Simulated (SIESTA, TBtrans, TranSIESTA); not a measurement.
# Transport through 5 atomic layers of GaAs(001), As-terminated, between Au(100) leads (relaxed at zero bias, lead layers held), part 4 of 6

A study of how the conductance of 5 atomic layers of GaAs(001), As-terminated, between Au(100) leads (relaxed at zero bias, lead layers held) changes with the level of theory. The current runs along the third cell vector; the first and last atoms are layers of the leads.

SIESTA 5.4.2, TranSIESTA 5.4.2 and TBtrans 5.4.2; PBE, numerical atomic orbitals (DZP), PseudoDojo norm-conserving files converted to PSML; other levels are named step by step (the session's first sound run).

So far. Step 3 (One principal layer of the lead): SIESTA lists orbital radii in bohr. The longest on the lead's atoms, 6.13 bohr, is 3.24 Å, so two such orbitals overlap up to 6.49 Å; the nearest atoms of layers two apart are 10.63 Å apart. The projectors of the pseudopotentials let the Hamiltonian reach a little farther than the overlap. Step 4 (Self-consistent junction, 0 V, case PBE, DZP): The open region is not held to a fixed charge; it ends 0.060 electron over neutrality, which can shift levels.

## Step 5: Transmission at zero bias, case PBE, DZP

This step: PBE, numerical atomic orbitals (DZP), PseudoDojo norm-conserving files converted to PSML; open system by non-equilibrium Green functions (TBtrans 5.4.2).

T(E) comes from the Green function of the saved Hamiltonian with both leads attached, energy by energy.

TBT.fdf reads:

```
TS.Voltage 0 eV
%block TBT.k
  12 0 0 0.0
  0 12 0 0.0
  0 0 1 0.0
%endblock TBT.k
%block TBT.Contour.line
  from -1.02 eV to 1.02 eV
  delta 0.04 eV
  method mid-rule
%endblock TBT.Contour.line
TBT.T.Bulk true
TBT.DOS.Gf true
TBT.T.Eig 0
TBT.Elecs.Eta 0.0001 eV
%include DEV.fdf
```

The run is started by

```console
$ OMP_NUM_THREADS=1 mpirun -n 4 tbtrans TBT.fdf > dzp.tbt0.out
```

Output:

```text
[set-up: chosen lines alone; mixer, timer, moment and ruler lines and repeats of a warning are left out throughout]
                           *  WELCOME TO TBtrans  *
reinit: Reading from file TBT.fdf
reinit: System Label: DEV
tbt: Number of transport k-points = 74
tbt: Electronic temperature (reference)             =  300.0000 K
tbt: No applied bias
tbt:           >> Electrodes <<
tbt: >> Left
tbt:   Chemical shift                               =    0.000000 eV
tbt:   Electronic temperature                       =  300.000000 K
tbt:   Electrode self-energy imaginary Eta          =  0.1000E-03 eV
tbt: >> Right
tbt:   Chemical shift                               =    0.000000 eV
tbt:   Electronic temperature                       =  300.000000 K
tbt:   Electrode self-energy imaginary Eta          =  0.1000E-03 eV
ts:              >> TBtrans contour <<
 Left principal cell is perfect!
 Right principal cell is perfect!
Region (15): [A]-device
  [ 9 -- 23 ]
  [ 1 -- 8 ]
  [ 9 -- 14 ]
  [ 24 -- 31 ]
  [ 17 -- 23 ]
Region (3): [TRI] device region
tbt: [memory] sum of electrode and sparse: 10.016 MB
tbt: Estimated file size of DEV.TBT.nc: 8.460 MB
[...]
Currents (ensure entire Fermi function window):
Left -> Right, V [V] / I [A]:  0.00000     V /  0.00000     A
Left -> Right, V [V] / P [W]:  0.00000     V /  0.00000     W
```

The job ended after 6.8 min (4 MPI ranks of Arm Neoverse V1, shared host; peak memory 0.22 GiB).

Numbers from this step:

- transmission at the Fermi level: 0.5259
- open channels of the lead: 1.923
- conductance: 0.5282 G₀
- conductance per area: 2.35e14 S/m²

One spin. The transmission by energy, zero at the Fermi level:

energy (eV), transmission and a bar from the least value:
```
   -1.000      0.422 ##
   -0.920      0.445 #####
   -0.800      0.498 ############
   -0.760      0.502 #############
   -0.720      0.501 ############
   -0.600      0.471 ########
   -0.520      0.433 ###
   -0.440      0.410 
   -0.320      0.433 ###
   -0.240      0.469 ########
   -0.160      0.511 ##############
   -0.040      0.528 ################
    0.000      0.526 ################
    0.040      0.532 #################
    0.160      0.506 #############
    0.240      0.518 ###############
    0.320      0.515 ##############
    0.440      0.554 ####################
    0.520      0.548 ###################
    0.600      0.558 ####################
    0.720      0.577 #######################
    0.800      0.592 #########################
    0.920      0.617 ############################
    1.000      0.629 ##############################
```

At the mean Fermi level; k in fractions of b1, b2. Transmission by k, the first 40 of 74 rows:

```csv
k1,k2,weight,t
-0.4167,0,0.01389,1.468
-0.3333,0,0.01389,1.21
-0.25,0,0.01389,1.142
-0.1667,0,0.01389,1.082
-0.08333,0,0.01389,0.9401
0,0,0.006944,0.9554
0.5,0,0.006944,1.612
-0.4167,0.08333,0.01389,0.7897
-0.3333,0.08333,0.01389,0.7506
-0.25,0.08333,0.01389,0.7996
-0.1667,0.08333,0.01389,0.2146
-0.08333,0.08333,0.01389,0.9422
0,0.08333,0.01389,0.9551
0.08333,0.08333,0.01389,0.9422
0.1667,0.08333,0.01389,0.2146
0.25,0.08333,0.01389,0.7996
0.3333,0.08333,0.01389,0.7506
0.4167,0.08333,0.01389,0.7897
0.5,0.08333,0.01389,0.9012
-0.4167,0.1667,0.01389,0.8145
-0.3333,0.1667,0.01389,0.5694
-0.25,0.1667,0.01389,0.381
-0.1667,0.1667,0.01389,0.2623
-0.08333,0.1667,0.01389,0.2633
0,0.1667,0.01389,1.089
0.08333,0.1667,0.01389,0.2633
0.1667,0.1667,0.01389,0.2623
0.25,0.1667,0.01389,0.381
0.3333,0.1667,0.01389,0.5694
0.4167,0.1667,0.01389,0.8145
0.5,0.1667,0.01389,0.8972
-0.4167,0.25,0.01389,0.02991
-0.3333,0.25,0.01389,0.02503
-0.25,0.25,0.01389,6.81e-4
-0.1667,0.25,0.01389,0.3789
-0.08333,0.25,0.01389,0.7355
0,0.25,0.01389,1.061
0.08333,0.25,0.01389,0.7355
0.1667,0.25,0.01389,0.3789
0.25,0.25,0.01389,6.81e-4
```

Mulliken DOS an atom, one spin over height of the atomic layer and energy from the Fermi level.

Ten even steps from '0' (0.09 states/eV) to '9' (2.21 states/eV), each cell a mean:
```
0000000000
0000000000
0000000000
0000000000
0000000000
0000000000
0000000000
0000000000
0000000000
0000000000
0000000000
0000000000
0000000000
8000000110
9000001210
0000000000
0000000000
0000000000
0000000000
0000000000
0000000000
0000000000
```
Columns: height of the atomic layer (Å) from 9.30 to 24.5 (not evenly spaced); rows upwards: energy from the Fermi level (eV) from -1 to 1.

One spin. The open channels of the lead by energy, zero at the Fermi level:

```
energy (eV)  open channels of the lead
     -1.000                       1.62
     -0.960                       1.62
     -0.880                       1.56
     -0.840                       1.62
     -0.800                       1.62
     -0.720                       1.67
     -0.680                       1.67
     -0.640                       1.70
     -0.560                       1.70
     -0.520                       1.76
     -0.440                       1.78
     -0.400                       1.78
     -0.360                       1.78
     -0.280                       1.81
     -0.240                       1.81
     -0.200                       1.81
     -0.120                       1.87
     -0.080                       1.92
     -0.040                       1.92
      0.000                       1.92
      0.040                       1.92
      0.080                       1.87
      0.120                       1.87
      0.200                       1.92
      0.240                       1.92
      0.280                       1.92
      0.360                       1.98
      0.400                       1.98
      0.440                       1.98
      0.520                       1.92
      0.560                       1.98
      0.640                       1.98
      0.680                       1.98
      0.720                       2.01
      0.800                       2.06
      0.840                       2.06
      0.880                       2.06
      0.960                       2.09
      1.000                       2.15
```

One spin; device region. Table of density of states, device by energy, zero at the Fermi level; read off at these points:

```
energy (eV)  density of states, device (states/eV)
     -1.000                                   3.01
     -0.920                                   2.49
     -0.880                                   2.51
     -0.800                                   2.59
     -0.720                                   2.19
     -0.640                                   2.03
     -0.600                                   2.03
     -0.520                                   1.99
     -0.440                                   2.12
     -0.360                                   2.74
     -0.320                                   2.30
     -0.280                                   26.6
     -0.240                                   2.22
     -0.160                                   2.20
     -0.120                                   2.20
     -0.040                                   2.25
      0.000                                   2.31
      0.040                                   2.27
      0.120                                   2.05
      0.160                                   2.26
      0.240                                   2.06
      0.320                                   2.65
      0.360                                   2.58
      0.440                                   2.41
      0.520                                   1.83
      0.600                                   1.83
      0.640                                   1.83
      0.720                                   1.85
      0.800                                   1.87
      0.880                                   1.91
      0.920                                   1.92
      1.000                                   1.92
```

The conductance is 0.528 G0. By hand: With G0 = 2e²/h = 77.48 µS, G = 0.528 × 77.48 µS = 40.9 µS, a resistance of 24.4 kΩ a cell. Per area that is a resistance of 0.00425 Ω µm², or 3.08 fΩ m² once the contact resistance of the lead's 1.916 channels (thermal mean) is taken off.

## Step 6: The junction at zero bias, case energy shift 0.02 Ry

This step: PBE, numerical atomic orbitals (DZP), PseudoDojo norm-conserving files converted to PSML; open system by non-equilibrium Green functions (TranSIESTA 5.4.2).

Changed here: energy shift 0.02 Ry. The energy shift sets how far the orbitals reach: a smaller one gives longer tails, which matter for tunnelling. The electrode was run again at this level first.

DEV.fdf reads:

```
SystemLabel DEV
NumberOfAtoms 31
NumberOfSpecies 3
%block ChemicalSpeciesLabel
  1 79 Au
  2 33 As
  3 31 Ga
%endblock ChemicalSpeciesLabel
LatticeConstant 1.0 Ang
%block LatticeVectors
  4.170000 0.000000 0.000000
  0.000000 4.170000 0.000000
  0.000000 0.000000 33.843498
%endblock LatticeVectors
AtomicCoordinatesFormat Ang
%block AtomicCoordinatesAndAtomicSpecies
  0.000000 0.000000 1.042500 1
  2.085000 2.085000 1.042500 1
  2.085000 0.000000 3.127500 1
  0.000000 2.085000 3.127500 1
  0.000000 0.000000 5.212500 1
  2.085000 2.085000 5.212500 1
  2.085000 0.000000 7.297500 1
  0.000000 2.085000 7.297500 1
  0.000000 0.000000 9.311103 1
  2.085000 2.085000 9.296166 1
  2.085000 0.000000 11.217190 1
  0.000000 2.085000 11.473807 1
  0.000000 0.000000 13.072879 2
  2.085000 0.000000 14.497499 3
  2.085000 2.085000 15.883088 2
  -0.000000 2.085000 17.271809 3
  0.000000 0.000000 18.705725 2
  2.085000 0.000000 20.311167 1
  0.000000 2.085000 20.577560 1
  0.000000 -0.000000 22.487768 1
  2.085000 2.085000 22.515558 1
  2.085000 0.000000 24.528933 1
  0.000000 2.085000 24.528163 1
  0.000000 0.000000 26.545998 1
  2.085000 2.085000 26.545998 1
  2.085000 0.000000 28.630998 1
  0.000000 2.085000 28.630998 1
  0.000000 0.000000 30.715998 1
  2.085000 2.085000 30.715998 1
  2.085000 0.000000 32.800998 1
  0.000000 2.085000 32.800998 1
%endblock AtomicCoordinatesAndAtomicSpecies
XC.Functional GGA
XC.Authors PBE
PAO.BasisSize DZP
PAO.EnergyShift 0.02 Ry
PAO.SplitNorm 0.15
Mesh.Cutoff 300 Ry
ElectronicTemperature 300 K
Spin non-polarized
MaxSCFIterations 200
SCF.MustConverge true
SCF.DM.Tolerance 0.002
SCF.H.Tolerance 0.03 eV
TS.SCF.DM.Tolerance 0.0001
TS.SCF.H.Tolerance 2.205e-04 Ry
SCF.Mixer.Method Pulay
SCF.Mixer.Weight 0.05
SCF.Mixer.History 10
WriteMullikenPop 1
%block kgrid.MonkhorstPack
  6 0 0 0.0
  0 6 0 0.0
  0 0 2 0.0
%endblock kgrid.MonkhorstPack
%block TS.Elecs
  Left
  Right
%endblock TS.Elecs
%block TS.Elec.Left
  HS ELEC.TSHS
  DM-init bulk
  chemical-potential Left
  semi-inf-direction -A3
  electrode-position 1
  bulk true
  Eta 0.0001 eV
  Out-of-core true
  tbt.Out-of-core false
%endblock TS.Elec.Left
%block TS.Elec.Right
  HS ELEC.TSHS
  DM-init bulk
  chemical-potential Right
  semi-inf-direction +A3
  electrode-position end -1
  bulk true
  Eta 0.0001 eV
  Out-of-core true
  tbt.Out-of-core false
%endblock TS.Elec.Right
%block TS.ChemPots
  Left
  Right
%endblock TS.ChemPots
%block TS.ChemPot.Left
  mu V/2
  contour.eq
    begin
      C-Left
      T-Left
    end
%endblock TS.ChemPot.Left
%block TS.Contour.C-Left
  part circle
  from -130.0 eV + V/2 to -10 kT + V/2
  points 40
  method g-legendre
%endblock TS.Contour.C-Left
%block TS.Contour.T-Left
  part tail
  from prev to inf
  points 10
  method g-fermi
%endblock TS.Contour.T-Left
%block TS.ChemPot.Right
  mu -V/2
  contour.eq
    begin
      C-Right
      T-Right
    end
%endblock TS.ChemPot.Right
%block TS.Contour.C-Right
  part circle
  from -130.0 eV - V/2 to -10 kT - V/2
  points 40
  method g-legendre
%endblock TS.Contour.C-Right
%block TS.Contour.T-Right
  part tail
  from prev to inf
  points 10
  method g-fermi
%endblock TS.Contour.T-Right
TS.Elecs.Neglect.Principal true
TS.Contours.Eq.Pole 2.5 eV
%block TS.Contours.nEq
  neq
%endblock TS.Contours.nEq
%block TS.Contour.nEq.neq
  part line
  from -|V|/2 - 5 kT to |V|/2 + 5 kT
  delta 0.02 eV
  method mid-rule
%endblock TS.Contour.nEq.neq
Diag.ParallelOverK true
SaveElectrostaticPotential true
DM.UseSaveDM true
SolutionMethod transiesta
TS.Voltage 0 eV
TS.SCF.dQ.Converge false
TS.Contours.nEq.Eta 0.005 eV
```

The run is started by

```console
$ OMP_NUM_THREADS=1 mpirun -n 4 siesta DEV.fdf > short.scf0.out
```

Output:

```text
[...]
initatomlists: Number of atoms, orbitals, and projectors:     31   584   740
siesta: k-grid: Number of k-points = 46
ts: Voltage                                         =    0.0000 Volts
Attempting to read DM, EDM from TSDE file... Failed...
Attempting to read DM from file... Failed...
InitMesh: MESH = 48 x 48 x 360 = 829440
[...]
iscf     Eharris(eV)        E_KS(eV)     FreeEng(eV)     dDmax    Ef(eV) dHmax(eV)
[...]
ts-scf:   13  -137182.254524  -137182.284667  -137182.284667  0.000549 -1.502309  0.036493
[...]
ts-scf:   15  -137182.279345  -137182.285991  -137182.285991  0.000198 -1.502309  0.002883
ts-q:   259.545   150.606     1.453   150.606     1.450  0.532E-01
ts-scf:   16  -137182.285774  -137182.285898  -137182.285898  0.000014 -1.502309  0.001328
[...]
SCF Convergence by DM+H criterion
max |DM_out - DM_in|         :     0.0000137274
max |H_out - H_in|      (eV) :     0.0013277385
     Q(TS) - Q(dev)          :     0.0532184859
SCF cycle converged after 16 iterations
Total charge                  [Q]  :    565.05322
Excess charge                [dQ]  :  5.32185E-02
siesta:         Total = -117600.112547
siesta:         Fermi =      -1.502309
Job completed
```

Elapsed: 6.7 min, on 4 MPI ranks; peak memory 1.2 GiB.

The open region is not held to a fixed charge; it ends 0.053 electron over neutrality, which can shift levels. The largest force on an atom between the electrode layers and over 3 Å from them is 0.47 eV/Å.

## Step 7: Transmission at zero bias, case energy shift 0.02 Ry

This step: PBE, numerical atomic orbitals (DZP), PseudoDojo norm-conserving files converted to PSML; open system by non-equilibrium Green functions (TBtrans 5.4.2).

TBT.fdf is that of step 5.

The run is started by

```console
$ OMP_NUM_THREADS=1 mpirun -n 4 tbtrans TBT.fdf > short.tbt0.out
```

Output:

```text
[set-up: chosen lines alone; mixer, timer, moment and ruler lines and repeats of a warning are left out throughout]
                           *  WELCOME TO TBtrans  *
reinit: Reading from file TBT.fdf
reinit: System Label: DEV
tbt: Number of transport k-points = 74
tbt: Electronic temperature (reference)             =  300.0000 K
tbt: No applied bias
tbt:           >> Electrodes <<
tbt: >> Left
tbt:   Chemical shift                               =    0.000000 eV
tbt:   Electronic temperature                       =  300.000000 K
[...]
tbt:   Electronic temperature                       =  300.000000 K
tbt:   Electrode self-energy imaginary Eta          =  0.1000E-03 eV
ts:              >> TBtrans contour <<
 Left principal cell is perfect!
 Right principal cell is perfect!
Region (15): [A]-device
  [ 9 -- 23 ]
  [ 1 -- 8 ]
  [ 9 -- 13 ]
  [ 24 -- 31 ]
  [ 20 -- 23 ]
Region (4): [TRI] device region
tbt: [memory] sum of electrode and sparse: 9.039 MB
tbt: Estimated file size of DEV.TBT.nc: 8.460 MB
[...]
Currents (ensure entire Fermi function window):
Left -> Right, V [V] / I [A]:  0.00000     V /  0.00000     A
Left -> Right, V [V] / P [W]:  0.00000     V /  0.00000     W
```

The job ended after 6.5 min (4 MPI ranks; peak memory 0.21 GiB).

One spin. Transmission against energy, zero at the Fermi level:

```
energy (eV)  transmission
     -1.000         0.423
     -0.960         0.443
     -0.880         0.456
     -0.840         0.479
     -0.800         0.504
     -0.720         0.505
     -0.680         0.494
     -0.640         0.483
     -0.560         0.443
     -0.520         0.426
     -0.440         0.416
     -0.400         0.413
     -0.360         0.420
     -0.280         0.451
     -0.240         0.471
     -0.200         0.493
     -0.120         0.531
     -0.080         0.534
     -0.040         0.529
      0.000         0.527
      0.040         0.535
      0.080         0.534
      0.120         0.525
      0.200         0.520
      0.240         0.525
      0.280         0.518
      0.360         0.541
      0.400         0.544
      0.440         0.548
      0.520         0.556
      0.560         0.561
      0.640         0.572
      0.680         0.578
      0.720         0.583
      0.800         0.597
      0.840         0.605
      0.880         0.613
      0.960         0.629
      1.000         0.624
```

The conductance is 0.530 G0, within 0.5 % of that of the case PBE, DZP. Per area that is a resistance of 0.00424 Ω µm², or 3.04 fΩ m² once the contact resistance of the lead's 1.885 channels (thermal mean) is taken off.

## Step 8: Self-consistent junction, 0 V, case basis TZP, energy shift 0.002 Ry

This step: PBE, numerical atomic orbitals (TZP), PseudoDojo norm-conserving files converted to PSML; open system by non-equilibrium Green functions (TranSIESTA 5.4.2).

Changed here: basis TZP, energy shift 0.002 Ry. A smaller basis is cheaper as a rule and a larger one more complete; the conductance shows what that is worth. The electrode was run again at this level first.

Edit DEV.fdf of step 6 so:

```diff
@@ -50,4 +50,4 @@
 XC.Authors PBE
-PAO.BasisSize DZP
-PAO.EnergyShift 0.02 Ry
+PAO.BasisSize TZP
+PAO.EnergyShift 0.002 Ry
 PAO.SplitNorm 0.15
```

The run is started by

```console
$ OMP_NUM_THREADS=1 mpirun -n 4 siesta DEV.fdf > long.scf0.out
```

Output:

```text
[...]
initatomlists: Number of atoms, orbitals, and projectors:     31   760   740
siesta: k-grid: Number of k-points = 46
ts: Voltage                                         =    0.0000 Volts
Attempting to read DM, EDM from TSDE file... Failed...
Attempting to read DM from file... Failed...
InitMesh: MESH = 48 x 48 x 360 = 829440
[...]
iscf     Eharris(eV)        E_KS(eV)     FreeEng(eV)     dDmax    Ef(eV) dHmax(eV)
[...]
ts-scf:   35  -137223.324414  -137223.319401  -137223.319401  0.000291 -3.395606  0.002021
[...]
ts-scf:   37  -137223.323473  -137223.324659  -137223.324659  0.000126 -3.395606  0.000449
ts-q:   260.935   151.569     0.248   151.569     0.262  0.146E-01
ts-scf:   38  -137223.321463  -137223.323061  -137223.323061  0.000025 -3.395606  0.000303
[...]
SCF Convergence by DM+H criterion
max |DM_out - DM_in|         :     0.0000250082
max |H_out - H_in|      (eV) :     0.0003027843
     Q(TS) - Q(dev)          :     0.0146462410
SCF cycle converged after 38 iterations
Total charge                  [Q]  :    565.01465
Excess charge                [dQ]  :  1.46462E-02
siesta:         Total = -117653.901819
siesta:         Fermi =      -3.395606
Job completed
```

Run time: 30 min. Hardware: 4 MPI ranks; peak memory 2 GiB.

The open region is not held to a fixed charge; it ends 0.015 electron over neutrality, which is small.

(Part 4 of 6 ends here.)

[Logs are printed without paths, hosts, clocks, repeated set-up lines and the standing remarks that a program may print on its own settings, such as how far it seeks lower states.]

[Hosts, paths, dates, database ids (printed as entryN), source tags and the programs' standing remarks are cut or masked in the printed files.]

[The hand estimate by Mott's formula is printed only where it lies within 25 % of the full integral.]
